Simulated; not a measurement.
# 2H-WS2 bilayer, AA: dipole of the cell against applied field, fitted and tested on a withheld row

System: 2H-WS2 bilayer, AA, 4 S and 2 W in the cell. Cell as run: a = 3.172, b = 3.172, c = 27.983 Å, angles 90.0, 90.0, 120.0°, 6 atoms. From the study “2H-WS2 bilayer (AA) in a perpendicular field”.

Method: plane-wave DFT, r2SCAN-D4, built-in PAW (set soft_1); response to a field along the normal, atoms held; PAW set soft_1. The program's warnings: xc potential rough in thin density. Semilocal functionals give gaps that are too small, and excitons are not included. Spin-orbit coupling is left out, which matters for the bands of elements this heavy.

The table, with one value held back:

| applied field (V/Å) | dipole of the cell (e·Å) |
| --- | --- |
| -0.25 | -0.1220 |
| -0.03 | -0.0146 |
| 0 | 0.0000 |
| 0.03 | 0.0146 |
| 0.15 | ? |
| 0.25 | 0.1220 |

Choose a law, fit it, and give the withheld dipole of the cell (applied field = 0.15 V/Å).

**Law.** In a weak field the induced dipole is proportional to the field, so the points should lie on a straight line whose intercept is the permanent dipole. In symbols, p = c0 + c1 F, with dipole of the cell in e·Å.

**Fit.** Least squares on 5 rows: the means are 0 for F and 0 for the value; the sums about the means are Sxx = 0.1268 and Sxy = 0.061876. So c1 = Sxy/Sxx = 0.487981 and c0 = 0 − c1 × 0 = 0.

| applied field (V/Å) | computed | fit | computed − fit |
| --- | --- | --- | --- |
| -0.25 | -0.1220 | -0.12200 | 0.00000 |
| -0.03 | -0.0146 | -0.01464 | 0.00004 |
| 0 | 0.0000 | 0.00000 | 0.00000 |
| 0.03 | 0.0146 | 0.01464 | -0.00004 |
| 0.25 | 0.1220 | 0.12200 | 0.00000 |

The slope, 0.488 e Å²/V, is the response of the cell; times 14.40 eV Å it is a polarisability volume α of 7.03 Å³. Over the cell's area of 8.713 Å², 4πα/A = 10.1 Å, which in a slab model is d (1 − 1/ε).

**Prediction.** At applied field = 0.15 V/Å the law predicts 0.07320 e·Å. The computed value is 0.0732 e·Å, within one unit of its last digit of the prediction. The row lies between fitted rows, so this is an interpolation. The miss is of the size of the rounding of the printed values.

Measured cost of this study's runs, whether or not they are used above (r2SCAN-D4, WS2, 6 atoms, k-mesh 18×18×1, cutoff 500 eV), all on 4 threads of Arm Neoverse V1, shared host:

| run | runs | wall time |
| --- | --- | --- |
| SCF, bands and DOS | 2 | 45 to 49 s each |
| SCF and bands | 4 | 34 to 37 s each |

[Hosts, paths, dates, database ids (printed as entryN), source tags and the programs' standing remarks are cut or masked in the printed files.]

[Maps of the electrostatic potential energy from the program leave out the sawtooth potential of an applied field or a dipole correction, so their vacuum need not be flat; planar profiles and work functions include it.]
